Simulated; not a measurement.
# A bimetallic surface: Nb on Al(100), half in the top layer, both faces

How do strain and neighbours shift the levels in Nb on Al(100), half in the top layer, both faces?

Calculated with an electronic-structure code; DFT, r2SCAN, plane-wave PAW, default files, scalar-relativistic.

This is a report of a sequence of runs, with most program output left out.

## Step 1: Set-up

The cell holds 5 atoms: 5 Al. Its edges and angles: a = 2.857 Å, b = 2.857 Å, c = 22.080 Å, α = 90.0°, β = 90.0°, γ = 90.0°. It derives from Al. Vacuum lies along c.

## Step 2: The clean face

The clean face is the reference for what the added atoms change.

input.yaml

```yaml
crystal:
  lattice:
    - [2.856711396, 0.0, 0.0]
    - [0.0, 2.856711396, 0.0]
    - [0.0, 0.0, 22.08]
  atoms:
    - { symbol: Al, position: [0.0, 0.0, 0.682971014] }
    - { symbol: Al, position: [0.5, 0.5, 0.591485507] }
    - { symbol: Al, position: [0.0, 0.0, 0.5] }
    - { symbol: Al, position: [0.5, 0.5, 0.408514493] }
    - { symbol: Al, position: [0.0, 0.0, 0.317028986] }
kpoints:
  mp_grid: { grid: [14, 14, 1] }
scf:
  occupations: { method: fermi_dirac, width: 0.05 }
  n_extra_bands: 12
hamiltonian:
  xc: r2scan
  pseudopotentials: { kind: paw }
output:
  forces: true
  write_potential: true
  volumetric_format: []
  efg: { contact_densities: true }
  dos:
    projected: true
    de: 0.05
    e_range: [-30, 12]
    method: { smearing: { sigma: 0.1, scheme: gaussian } }
relax:
  f_tol: 0.03
  max_steps: 50
  constraints: [{ sites: [2] }]
```

On the command line:

```
> dft run input.yaml --threads 4 --pin off --max-ram 12288MiB --backend cpu --events-out ev --progress --plain --runs-dir out
```

Wall time 11 s (4 threads of Arm Neoverse V2, shared host); peak memory 0.94 GiB; 42 s of CPU time.

Step by step:

```tsv
step	energy less that of the first step (eV)	largest force component (eV/Å)
1	0.0000	0.0779
2	-0.0072	0.0271
```

The run keeps the 16 symmetry operations that it works with, so distortions that break them were not tested.

The atoms that moved most (Å):

```tsv
atom	dx	dy	dz	length
Al1	0.000	0.000	-0.075	0.075
Al5	0.000	0.000	0.075	0.075
Al2	0.000	0.000	-0.040	0.040
Al4	0.000	0.000	0.040	0.040
```

The relaxed structure:

```cif
data_structure
_symmetry_space_group_name_H-M 'P 1'
_symmetry_Int_Tables_number 1
_cell_length_a 2.8567
_cell_length_b 2.8567
_cell_length_c 22.0800
_cell_angle_alpha 90.000
_cell_angle_beta 90.000
_cell_angle_gamma 90.000
_cell_volume 180.19
loop_
_atom_site_label
_atom_site_type_symbol
_atom_site_fract_x
_atom_site_fract_y
_atom_site_fract_z
_atom_site_occupancy
Al1 Al 0.00000 0.00000 0.67959 1
Al2 Al 0.50000 0.50000 0.58967 1
Al3 Al 0.00000 0.00000 0.50000 1
Al4 Al 0.50000 0.50000 0.41033 1
Al5 Al 0.00000 0.00000 0.32041 1
```

Numbers from this step:

- free energy: -2700.9444 eV
- energy at zero smearing: -2700.9359 eV
- smearing term TS: 0.01704 eV
- Fermi energy: 1.315 eV
- symmetry operations: 16
- zero of energy: Fermi level
- share of occupied states in no projected shell: 0.0172 of the occupied states in the window
- DOS at the Fermi level: 2.106 states/eV/cell
- work function, upper face: 4.370 eV
- work function, lower face: 4.370 eV

The DOS has structure finer than the step of the table below, so its rows give means over 0.5 eV, whole bins alone (the curve runs from -13.3 to 5.42 eV). Peaks (eV: height): total 1.62: 3.24, 2.62: 3.18, 3.33: 3.21, 4.03: 3.79, 4.62: 3.75, 4.92: 3.41, 5.33: 3.90; Al 3p -0.38: 2.18, 0.12: 2.29, 1.52: 2.19, 3.33: 2.02, 4.03: 2.32, 4.62: 2.08, 5.33: 2.35; Al 3s -0.68: 0.781, 0.72: 0.836, 1.62: 0.831, 2.12: 0.928, 2.62: 0.926, 3.33: 0.733, 4.03: 0.741.

Table of DOS by E, zero at the Fermi level; means over each step; values in states/eV/cell:

```tsv
E (eV)	total	Al 3p	Al 3s
-12.5	0	0	0
-12.0	0.00144	2.2e-4	0.00123
-11.5	0.212	0.0553	0.156
-11.0	0.316	0.139	0.177
-10.5	0.557	0.289	0.267
-10.0	0.682	0.395	0.285
-9.5	0.565	0.347	0.217
-9.0	0.948	0.605	0.340
-8.5	0.795	0.512	0.280
-8.0	1.18	0.772	0.401
-7.5	0.930	0.627	0.298
-7.0	0.994	0.662	0.326
-6.5	1.52	1.01	0.500
-6.0	1.14	0.767	0.360
-5.5	1.53	1.03	0.488
-5.0	1.30	0.884	0.400
-4.5	1.40	1.00	0.379
-4.0	1.61	1.05	0.534
-3.5	1.69	1.15	0.507
-3.0	1.87	1.24	0.592
-2.5	1.73	1.18	0.513
-2.0	2.02	1.43	0.544
-1.5	1.83	1.28	0.501
-1.0	2.00	1.38	0.556
-0.5	2.42	1.72	0.598
0.0	1.95	1.49	0.373
0.5	1.65	1.00	0.541
1.0	2.26	1.52	0.596
1.5	2.56	1.73	0.602
2.0	2.00	1.30	0.489
2.5	2.70	1.71	0.704
3.0	2.03	1.34	0.448
3.5	2.33	1.39	0.580
4.0	2.95	1.75	0.613
4.5	3.29	1.83	0.577
5.0	2.93	1.54	0.479
```

From the Fermi level. Table of planar mean, electrostatic potential by z:

z (Å), planar mean, electrostatic potential (eV) and a bar from the least value:
```
      0.0       4.37 ##############################
      0.5       4.37 ##############################
      1.0       4.37 ##############################
      1.5       4.37 ##############################
      2.0       4.37 ##############################
      2.5       4.37 ##############################
      3.0       4.37 ##############################
      3.5       4.37 ##############################
      4.0       4.35 ##############################
      4.5       4.30 ##############################
      5.0       4.10 #############################
      5.5       3.39 ###########################
      6.0       1.15 #####################
      6.5      -4.16 ######
      7.0      -5.91 #
      7.5      -5.53 ##
      8.0      -2.54 ##########
      8.5      -4.93 ###
      9.0      -6.10 
      9.5      -5.54 ##
     10.0      -2.52 ##########
     10.5      -5.05 ###
     11.0      -6.06 
     11.5      -5.41 ##
     12.0      -2.40 ###########
     12.5      -5.16 ###
     13.0      -6.10 
     13.5      -5.41 ##
     14.0      -2.45 ##########
     14.5      -5.16 ###
     15.0      -5.94 
     15.5      -4.79 ####
     16.0       0.45 ###################
     16.5       3.18 ###########################
     17.0       4.03 #############################
     17.5       4.28 ##############################
     18.0       4.35 ##############################
     18.5       4.36 ##############################
     19.0       4.37 ##############################
     19.5       4.37 ##############################
     20.0       4.37 ##############################
     20.5       4.37 ##############################
     21.0       4.37 ##############################
     21.5       4.37 ##############################
```

The spectra weight each projected shell by its atomic cross section (Dirac–Hartree–Slater) and angular factor, for unpolarised light with the analyser at 45° from the beam. Broadening, on top of any smearing of the DOS itself: a Gaussian of 0.1 eV and a Lorentzian of 0.05 eV plus 0 times the binding energy (full widths), Fermi edge at 77 K. Each atom is damped by exp[−depth/(λ cos θ)], θ = 30° from the normal, λ from the universal curve. Curves are cut 10 eV under the photon energy, above any shell that the free atom's threshold puts out of reach, or at the lower edge of the window: 11.2 eV at 21.2 eV, 13.3 eV at 40.8 eV, 13.3 eV at 100 eV, 13.3 eV at 1486.7 eV and 13.3 eV at 5414.7 eV. Dipole terms alone, which is rough above 3 keV; no background, satellites or final-state effects.

How the area divides among the shells (%):

```tsv
shell	21.2 eV	40.8 eV	100 eV	1486.7 eV	5414.7 eV
Al 3s	42.4	37.6	36.9	77.6	91.5
Al 3p	57.6	62.4	63.1	22.4	8.5
```

Cross sections used, in Mb an electron:

```tsv
shell	21.2 eV	40.8 eV	100 eV	1486.7 eV	5414.7 eV
Al 3s	0.15	0.15	0.053	3.5e-4	1.3e-5
Al 3p	0.070	0.10	0.040	4.0e-5	4.4e-7
```

At the Fermi level the DOS is 2.11 states/eV a cell, and on the broadened curves Al 3p holds 79 % of the total there.

## Step 3: Relaxing the atoms

System of this step: NbAl4. The cell holds 20 atoms: 4 Nb and 16 Al. Cell: a = 5.713 Å, b = 5.713 Å, c = 22.080 Å, α = 90.0°, β = 90.0°, γ = 90.0°. It derives from Al. How the cell was made: overlayer; added: Nb; how: half in the top layer, both faces. Regions: L1, 4 atoms (2 Al and 2 Nb); L2, 4 atoms (4 Al); L3, 4 atoms (4 Al); rest, 8 atoms (6 Al and 2 Nb). Vacuum lies along c.

The cut or typed positions aren't at rest, and spectra shift with geometry, so the relaxation comes first. 4 atoms are held to stand for the bulk.

input.yaml

```yaml
crystal:
  lattice:
    - [5.713422792, 0.0, 0.0]
    - [0.0, 5.713422792, 0.0]
    - [0.0, 0.0, 22.08]
  atoms:
    - { symbol: Nb, position: [0.0, 0.0, 0.682971014] }
    - { symbol: Nb, position: [0.5, 0.0, 0.682971014] }
    - { symbol: Al, position: [0.0, 0.5, 0.682971014] }
    - { symbol: Al, position: [0.5, 0.5, 0.682971014] }
    - { symbol: Al, position: [0.25, 0.25, 0.591485507] }
    - { symbol: Al, position: [0.75, 0.25, 0.591485507] }
    - { symbol: Al, position: [0.25, 0.75, 0.591485507] }
    - { symbol: Al, position: [0.75, 0.75, 0.591485507] }
    - { symbol: Al, position: [0.0, 0.0, 0.5] }
    - { symbol: Al, position: [0.5, 0.0, 0.5] }
    - { symbol: Al, position: [0.0, 0.5, 0.5] }
    - { symbol: Al, position: [0.5, 0.5, 0.5] }
    - { symbol: Al, position: [0.25, 0.25, 0.408514493] }
    - { symbol: Al, position: [0.75, 0.25, 0.408514493] }
    - { symbol: Al, position: [0.25, 0.75, 0.408514493] }
    - { symbol: Al, position: [0.75, 0.75, 0.408514493] }
    - { symbol: Nb, position: [0.0, 0.0, 0.317028986] }
    - { symbol: Nb, position: [0.5, 0.0, 0.317028986] }
    - { symbol: Al, position: [0.0, 0.5, 0.317028986] }
    - { symbol: Al, position: [0.5, 0.5, 0.317028986] }
kpoints:
  mp_grid: { grid: [6, 6, 1] }
scf:
  occupations: { method: fermi_dirac, width: 0.05 }
  n_extra_bands: 16
hamiltonian:
  xc: r2scan
  pseudopotentials: { kind: paw }
output:
  forces: true
  write_potential: true
  volumetric_format: []
relax:
  f_tol: 0.03
  max_steps: 45
  constraints: [{ sites: [8, 9, 10, 11] }]
```

Run time: 3.8 min. Hardware: 4 threads; peak memory 3.6 GiB.

The steps of the relaxation:

```tsv
step	energy less that of the first step (eV)	largest force component (eV/Å)
1	0.0000	0.7466
2	-0.1197	0.6366
3	-0.3281	0.1620
4	-0.3693	0.1440
5	-0.3430	0.4379
6	-0.4238	0.1453
7	-0.4337	0.0497
8	-0.4363	0.0078
```

Relaxation step 5 was tried and not accepted.

The run keeps the 16 symmetry operations that it works with, so distortions that break them were not tested.

The atoms that moved most (Å):

```tsv
atom	dx	dy	dz	length
Nb1	0.000	0.000	-0.366	0.366
Nb2	0.000	0.000	-0.366	0.366
Nb18	0.000	0.000	0.366	0.366
Nb17	0.000	0.000	0.366	0.366
Al7	0.000	-0.069	-0.076	0.103
Al8	0.000	-0.069	-0.076	0.103
Al6	0.000	0.069	-0.076	0.103
Al5	0.000	0.069	-0.076	0.103
```

Numbers from this step:

| Property | Result |
| --- | --- |
| free energy | -26894.3279 eV |
| energy at zero smearing | -26894.2751 eV |
| smearing term TS | 0.1056 eV |
| Fermi energy | 2.488 eV |
| work function, upper face | 4.397 eV |
| work function, lower face | 4.397 eV |

The relaxation ends 22 meV an atom lower, with a largest force component of 0.0078 eV/Å on the free atoms. For the work function, upper face, step 2 gave 4.37 eV; this run, with 20 atoms, gives 4.40 eV.

(Continued in part 2 of 3.)

[Logs are printed without paths, hosts, clocks, repeated set-up lines and the standing remarks that a program may print on its own settings, such as how far it seeks lower states.]

[Hosts, paths, dates, database ids (printed as entryN), source tags and the programs' standing remarks are cut or masked in the printed files.]

[Maps of the electrostatic potential energy from the program leave out the sawtooth potential of an applied field or a dipole correction, so their vacuum need not be flat; work functions include it.]
